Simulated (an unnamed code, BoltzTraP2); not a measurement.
## Strain and the band edges of Rb3TeF (invented, antiperovskite type)

Wanted: volume and shear deformation potentials of Rb3TeF (invented, antiperovskite type), with elastic constants from the same runs. The cell was relaxed beforehand at this level; its volume lies 24.2 % under that of the starting entry.

Program: the unnamed code. Level of theory: DFT PBEsol, scalar-relativistic, plane waves, PAW. Results are calculated unless marked as measured.

### 1. The structure

Symmetry: Pm-3m, No. 221, cubic system. The conventional cell has a = 6.803 Å, b = 6.803 Å, c = 6.803 Å, α = 90.00°, β = 90.00°, γ = 90.00°. F has 12 Rb at 4.81 Å nearest. Nearest to Te lie 6 Rb at 3.40 Å. Rb has 2 Te at 3.40 Å nearest. Farther neighbours and most contacts between anions are not listed.

Structure file:

```cif
data_structure
_symmetry_space_group_name_H-M 'P 1'
_symmetry_Int_Tables_number 1
_cell_length_a 6.8026
_cell_length_b 6.8026
_cell_length_c 6.8026
_cell_angle_alpha 90.000
_cell_angle_beta 90.000
_cell_angle_gamma 90.000
_cell_volume 314.79
loop_
_atom_site_label
_atom_site_type_symbol
_atom_site_fract_x
_atom_site_fract_y
_atom_site_fract_z
_atom_site_occupancy
F1 F 0.00000 0.00000 0.00000 1
Te2 Te 0.50000 0.50000 0.50000 1
Rb3 Rb 0.50000 0.50000 0.00000 1
Rb4 Rb 0.50000 0.00000 0.50000 1
Rb5 Rb 0.00000 0.50000 0.50000 1
```

### 2. Tight relaxation

The runs that follow take small differences, which need a base closer to rest than an ordinary relaxation gives.

Input file input.yaml:

```yaml
crystal:
  lattice:
    - [6.8025882654, 0.0, 0.0]
    - [0.0, 6.8025882654, 0.0]
    - [0.0, 0.0, 6.8025882654]
  atoms:
    - { symbol: F, position: [0.0, 0.0, 0.0] }
    - { symbol: Te, position: [0.5, 0.5, 0.5] }
    - { symbol: Rb, position: [0.5, 0.5, 0.0] }
    - { symbol: Rb, position: [0.5, 0.0, 0.5] }
    - { symbol: Rb, position: [0.0, 0.5, 0.5] }
kpoints:
  mp_grid: { grid: [4, 4, 4] }
hamiltonian:
  xc: pbesol
scf:
  occupations: { method: fixed }
output:
  forces: true
  stress: true
  eigenvalues: true
relax:
  adjacent_minimum: "off"
  f_tol: 0.001
  max_steps: 60
  cell: { stress_tol: 0.01 }
```

Launch:

```bash
> dft run input.yaml --threads 4 --pin off --max-ram 9216MiB --backend cpu --events-out ev --progress --plain --runs-dir out
```

Numbers of over 12 decimals in the logs are rounded to 6 here.

Log:

```text
Engine: dft, x86_64-unknown-linux-gnu
Pseudopotentials: kind: paw
Pseudopotential: F, paw, valence charge 7, recommended cutoff 420 eV (normal), F.paw
Pseudopotential: Te, paw, valence charge 16, recommended cutoff 420 eV (normal), Te.paw
Pseudopotential: Rb, paw, valence charge 9, recommended cutoff 420 eV (normal), Rb.paw
Functional definition: PBEsol
  exchange = pbesol_x
[...]
cell:  # Å, volume = 314.7912 Å³
    - [6.8025882654, 0.0, 0.0]
    - [0.0, 6.8025882654, 0.0]
    - [0.0, 0.0, 6.8025882654]
  atoms:
    - { symbol: F, position: [0.0, 0.0, 0.0] }
    - { symbol: Te, position: [0.5, 0.5, 0.5] }
    - { symbol: Rb, position: [0.5, 0.5, 0.0] }
    - { symbol: Rb, position: [0.5, 0.0, 0.5] }
    - { symbol: Rb, position: [0.0, 0.5, 0.5] }
[key lines of the parts left out:]
SCF converged after 7 iterations
Free energy (F): -17355.682252 eV
Fermi energy:    0.593408 eV
P = ⅓ Tr σ = -0.0034 GPa (-0.034 kbar)
```

The job ended after 1.6 s (4 threads of AMD EPYC 9R45, shared host; peak memory 0.71 GiB; 5.8 s of CPU time).

Little changed from the start: no atom moved by 0.005 Å and no cell edge by 0.1 %.

Numbers from this step:

- free energy: -17355.6823 eV
- pressure: -0.003382 GPa
- energy per atom: -3471.1365 eV
- volume per atom: 62.96 Å³
- VBM k: 0, 0, 0
- CBM k: 0, 0, 0
- gap on the ground-state mesh: 1.784 eV
- direct gap on the ground-state mesh: 1.784 eV

### 3. Effective masses

Central differences along 13 directions give the curvature at each extremum. Two step lengths are used, which the caption names.

input.yaml, the sections that differ from step 2:

```yaml
scf:
  occupations: { method: gaussian, width: 0.01 }
  n_extra_bands: 11
output:
  eigenvalues: true
  eigenstates:
    kpoints:
      - [0.0, 0.0, 0.0]
      - [0.008661324, 0.0, 0.0]
      - [0.0, 0.008661324, 0.0]
      - [0.0, 0.0, 0.008661324]
      - [0.006124481, 0.006124481, 0.0]
      - [0.006124481, -0.006124481, 0.0]
      - [0.006124481, 0.0, 0.006124481]
      - [0.006124481, 0.0, -0.006124481]
      [... 98 more points cut here ...]
checkpoint:
  read: start.run
  write: ck
  compress: false
  write_wavefunctions: false
  write_every: 100000
# crystal, kpoints, hamiltonian: as in step 2
# relax: removed
```

Log:

```text
Warning: checkpoint.read: basis.xc_grid differs: saved 2, current 1 (points along each axis for each point of the dense box; where the key is left out runs that use forces, runs that use the stress, dielectric runs by a finite field, finite-displacement phonons, runs of phonons.displacement_patterns under a GGA or a meta-GGA, phonons by method: dfpt, dielectric runs by the response, runs on support functions, runs on [...]
[...]
--- Band table (eV; the first three rows and the last of 10) ---
  k-point 0: bands = [... 21 lower, 0.4657, 0.5933, 0.5933, 0.5933, 2.3766, 4.4215, 4.4215, 4.6127, ... 7 higher]
  k-point 1: bands = [... 21 lower, 0.4690, 0.4934, 0.5540, 0.5540, 2.7214, 4.3031, 4.6801, 4.6998, ... 7 higher]
  k-point 2: bands = [... 21 lower, 0.4805, 0.4805, 0.5080, 0.5080, 3.2926, 3.7348, 4.7581, 4.8811, ... 7 higher]
  k-point 9: bands = [... 21 lower, -0.3366, 0.4950, 0.4950, 0.4950, 4.7195, 4.7854, 4.7854, 4.7854, ... 7 higher]
[key lines of the parts left out:]
SCF converged after 2 iterations
Free energy (F): -17355.682738 eV
Fermi energy:    1.484949 eV
```

The job ended after 5.5 s (4 threads; peak memory 0.94 GiB).

Numbers from this step:

| Quantity | Value |
| --- | --- |
| free energy | -17355.6827 eV |
| gap | 1.783 eV |
| gap on the ground-state mesh | 1.783 eV |
| direct gap on the ground-state mesh | 1.783 eV |
| least direct gap at the extrema | 1.783 eV |

Principal masses from central differences at 0.008 and 0.03 1/Å; none where several bands meet, where no mass tensor could be fitted or where the gap at the point is too small for a parabola. Band extrema:

```tsv
band	point	k1	k2	k3	valleys in the zone	degeneracy	E - E_VBM (eV)	direct gap there (eV)	m1 (m_e)	m2 (m_e)	m3 (m_e)	DOS mass of one valley (m_e)	conductivity mass (m_e)	non-parabolicity (1/eV)
conduction	Γ	0	0	0	1	1	1.783	1.783	0.48	0.48	0.48	0.48	0.48	-
valence	Γ	0	0	0	1	3	0	1.783	-	-	-	-	-	-
```

The refined gap is 1.783 eV, within a few meV of the value on the ground-state mesh. The valence top is threefold here, which spin–orbit coupling would split.

### 4. Strained cell: uniform, +0.5 %

Uniform scaling of the cell gives the volume potentials and the stiffness against it.

The cell differs from the one that the last finished run ended in (a 6.803 → 6.837 Å, b 6.803 → 6.837 Å, c 6.803 → 6.837 Å).

Input file input.yaml:

```yaml
crystal:
  lattice:
    - [6.8366012067, 0.0, 0.0]
    - [0.0, 6.8366012067, 0.0]
    - [0.0, 0.0, 6.8366012067]
  atoms:
    - { symbol: F, position: [0.0, 0.0, 0.0] }
    - { symbol: Te, position: [0.5, 0.5, 0.5] }
    - { symbol: Rb, position: [0.5, 0.5, 0.0] }
    - { symbol: Rb, position: [0.5, 0.0, 0.5] }
    - { symbol: Rb, position: [0.0, 0.5, 0.5] }
kpoints:
  mp_grid: { grid: [4, 4, 4] }
hamiltonian:
  xc: pbesol
scf:
  occupations: { method: gaussian, width: 0.01 }
  n_extra_bands: 9
output:
  forces: true
  stress: true
  eigenvalues: true
  eigenstates: { kpoints: [[0.0, 0.0, 0.0], [0.0, 0.0, 0.0]] }
  write_potential: true
  volumetric_format: npy
```

Log:

```text
[...]
Crystal: 5 atoms, lattice volume = 319.537 Å³
Basis set: ecut = 420 eV, 6235 PW (Γ), exchange–correlation on 96×96×96 points (8 copies of the dense FFT grid, shifted against one another)
Bands: 34, of which v1, the nominal top of the filled ones, is band 25 counted from 1 (24 counted from 0)
Symmetry: 48 space group operations
[...]
k-points: 10 of 64
[...]
k-point 0: bands = [... 21 lower, 0.4114, 0.5318, 0.5318, 0.5318, 2.3081, 4.3453, 4.3453, 4.5507, ... 5 higher]
  k-point 1: bands = [... 21 lower, 0.4095, 0.4549, 0.4994, 0.4994, 2.6488, 4.2243, 4.6174, 4.6201, ... 5 higher]
  k-point 2: bands = [... 21 lower, 0.4065, 0.4330, 0.4693, 0.4693, 3.2094, 3.6625, 4.6945, 4.8067, ... 5 higher]
  k-point 9: bands = [... 21 lower, -0.3854, 0.4569, 0.4569, 0.4569, 4.6552, 4.6989, 4.6989, 4.6989, ... 5 higher]
[key lines of the parts left out:]
SCF converged after 7 iterations
Free energy (F): -17355.680342 eV
Fermi energy:    1.419971 eV
P = ⅓ Tr σ = -0.1189 GPa (-1.189 kbar)
```

The job ended after 1.2 s (4 threads; peak memory 0.7 GiB; 4 s of CPU time).

From the run's Fermi level; bands 1 to 25 are filled. Levels at the listed points:

```tsv
k1	k2	k3	band 23 (eV)	band 24 (eV)	band 25 (eV)	band 26 (eV)	band 27 (eV)	band 28 (eV)
0	0	0	-0.8882	-0.8882	-0.8882	0.8881	2.925	2.925
0	0	0	-0.8882	-0.8882	-0.8882	0.8881	2.925	2.925
```

The pressure is -0.12 GPa.

The run ends at a pressure of -0.12 GPa.

### 5. Strained cell: uniform, -0.5 %

The opposite sign, so that central differences cancel the even orders.

The cell differs from the one that the last finished run ended in (a 6.837 → 6.769 Å, b 6.837 → 6.769 Å, c 6.837 → 6.769 Å).

Changes to input.yaml since step 4:

```diff
@@ -2,5 +2,5 @@
   lattice:
-    - [6.8366012067, 0.0, 0.0]
-    - [0.0, 6.8366012067, 0.0]
-    - [0.0, 0.0, 6.8366012067]
+    - [6.7685753241, 0.0, 0.0]
+    - [0.0, 6.7685753241, 0.0]
+    - [0.0, 0.0, 6.7685753241]
   atoms:
```

Log:

```text
[...]
Crystal: 5 atoms, lattice volume = 310.093 Å³
Basis set: ecut = 420 eV, 6031 PW (Γ), exchange–correlation on 96×96×96 points (8 copies of the dense FFT grid, shifted against one another)
Bands: 34, of which v1, the nominal top of the filled ones, is band 25 counted from 1 (24 counted from 0)
Symmetry: 48 space group operations
[...]
k-points: 10 of 64
[...]
k-point 0: bands = [... 21 lower, 0.5166, 0.6623, 0.6623, 0.6623, 2.4493, 4.5039, 4.5039, 4.6758, ... 5 higher]
  k-point 1: bands = [... 21 lower, 0.5226, 0.5334, 0.6185, 0.6185, 2.7982, 4.3879, 4.7440, 4.7856, ... 5 higher]
  k-point 2: bands = [... 21 lower, 0.5479, 0.5479, 0.5569, 0.5569, 3.3798, 3.8127, 4.8228, 4.9572, ... 5 higher]
  k-point 9: bands = [... 21 lower, -0.2862, 0.5349, 0.5349, 0.5349, 4.7853, 4.8786, 4.8786, 4.8786, ... 5 higher]
[key lines of the parts left out:]
SCF converged after 7 iterations
Free energy (F): -17355.680536 eV
Fermi energy:    1.555796 eV
P = ⅓ Tr σ = 0.1206 GPa (1.206 kbar)
```

Wall time 1.1 s (4 threads); peak memory 0.7 GiB.

From the run's Fermi level; bands 1 to 25 are filled. Levels at the listed points:

```tsv
k1	k2	k3	band 23 (eV)	band 24 (eV)	band 25 (eV)	band 26 (eV)	band 27 (eV)	band 28 (eV)
0	0	0	-0.8935	-0.8935	-0.8935	0.8935	2.948	2.948
0	0	0	-0.8935	-0.8935	-0.8935	0.8935	2.948	2.948
```

The pressure is 0.12 GPa.

The run ends at a pressure of 0.12 GPa.

### 6. Strained cell: along z, +0.5 %

A stretch along z lowers the symmetry: it can split degenerate edges and shift valleys on the z axis against those on x and y.

The cell differs from the one that the last finished run ended in (a 6.769 → 6.803 Å, b 6.769 → 6.803 Å, c 6.769 → 6.837 Å).

Changes to input.yaml since step 5:

```diff
@@ -2,5 +2,5 @@
   lattice:
-    - [6.7685753241, 0.0, 0.0]
-    - [0.0, 6.7685753241, 0.0]
-    - [0.0, 0.0, 6.7685753241]
+    - [6.8025882654, 0.0, 0.0]
+    - [0.0, 6.8025882654, 0.0]
+    - [0.0, 0.0, 6.8366012067]
   atoms:
```

Log:

```text
[...]
Crystal: 5 atoms, lattice volume = 316.365 Å³
Basis set: ecut = 420 eV, 6203 PW (Γ), exchange–correlation on 96×96×96 points (8 copies of the dense FFT grid, shifted against one another)
Bands: 34, of which v1, the nominal top of the filled ones, is band 25 counted from 1 (24 counted from 0)
Symmetry: 16 space group operations
[...]
k-points: 18 of 64
[...]
k-point 0: bands = [... 21 lower, 0.4510, 0.5657, 0.5755, 0.5755, 2.3546, 4.3851, 4.4103, 4.5916, ... 5 higher]
  k-point 1: bands = [... 21 lower, 0.4541, 0.4806, 0.5382, 0.5382, 2.6965, 4.2685, 4.6581, 4.6854, ... 5 higher]
  k-point 2: bands = [... 21 lower, 0.4637, 0.4637, 0.4953, 0.4953, 3.2577, 3.7119, 4.7335, 4.8581, ... 5 higher]
  k-point 17: bands = [... 21 lower, -0.3503, 0.4823, 0.4823, 0.4826, 4.6981, 4.7515, 4.7613, 4.7613, ... 5 higher]
[key lines of the parts left out:]
SCF converged after 7 iterations
Free energy (F): -17355.681697 eV
Fermi energy:    1.465073 eV
P = ⅓ Tr σ = -0.0423 GPa (-0.423 kbar)
```

The job ended after 1.7 s (4 threads; peak memory 0.74 GiB).

From the run's Fermi level; bands 1 to 25 are filled. Levels at the listed points:

```tsv
k1	k2	k3	band 23 (eV)	band 24 (eV)	band 25 (eV)	band 26 (eV)	band 27 (eV)	band 28 (eV)
0	0	0	-0.8993	-0.8895	-0.8895	0.8895	2.92	2.945
0	0	0	-0.8993	-0.8895	-0.8895	0.8895	2.92	2.945
```

At this level the gap is 1.78 eV on the k-mesh of the self-consistent run, which can miss the band edges.

### 7. Strained cell: along z, -0.5 %

The same strain reversed: the difference of the two runs gives the linear term.

The cell differs from the one that the last finished run ended in (c 6.837 → 6.769 Å).

Changes to input.yaml since step 6:

```diff
@@ -4,3 +4,3 @@
     - [0.0, 6.8025882654, 0.0]
-    - [0.0, 0.0, 6.8366012067]
+    - [0.0, 0.0, 6.7685753241]
   atoms:
```

Log:

```text
[...]
Crystal: 5 atoms, lattice volume = 313.217 Å³
Basis set: ecut = 420 eV, 6099 PW (Γ), exchange–correlation on 96×96×96 points (8 copies of the dense FFT grid, shifted against one another)
Bands: 34, of which v1, the nominal top of the filled ones, is band 25 counted from 1 (24 counted from 0)
Symmetry: 16 space group operations
[...]
k-points: 18 of 64
[...]
k-point 0: bands = [... 21 lower, 0.4878, 0.6117, 0.6117, 0.6243, 2.4017, 4.4379, 4.4634, 4.6327, ... 5 higher]
  k-point 1: bands = [... 21 lower, 0.4843, 0.5069, 0.5705, 0.5705, 2.7494, 4.3427, 4.7023, 4.7195, ... 5 higher]
  k-point 2: bands = [... 21 lower, 0.4975, 0.4975, 0.5212, 0.5212, 3.3305, 3.7622, 4.7829, 4.9047, ... 5 higher]
  k-point 17: bands = [... 21 lower, -0.3186, 0.5083, 0.5084, 0.5084, 4.7415, 4.8147, 4.8147, 4.8245, ... 5 higher]
[key lines of the parts left out:]
SCF converged after 7 iterations
Free energy (F): -17355.681664 eV
Fermi energy:    1.512971 eV
P = ⅓ Tr σ = 0.0374 GPa (0.374 kbar)
```

It took 1.6 s on 4 threads; peak memory 0.74 GiB.

From the run's Fermi level; bands 1 to 25 are filled. Levels at the listed points:

```tsv
k1	k2	k3	band 23 (eV)	band 24 (eV)	band 25 (eV)	band 26 (eV)	band 27 (eV)	band 28 (eV)
0	0	0	-0.9013	-0.9013	-0.8887	0.8887	2.925	2.95
0	0	0	-0.9013	-0.9013	-0.8887	0.8887	2.925	2.95
```

The run ends at a pressure of 0.04 GPa.

[end of part 1 of 2]

[Launcher and loader lines and one remark on files are left out of these logs.]

[Logs are printed without paths, hosts, clocks, repeated set-up lines and the standing remarks that a program may print on its own settings, such as how far it seeks lower states.]

[Hosts, paths, dates, database ids (printed as entryN), source tags and the programs' standing remarks are cut or masked in the printed files.]
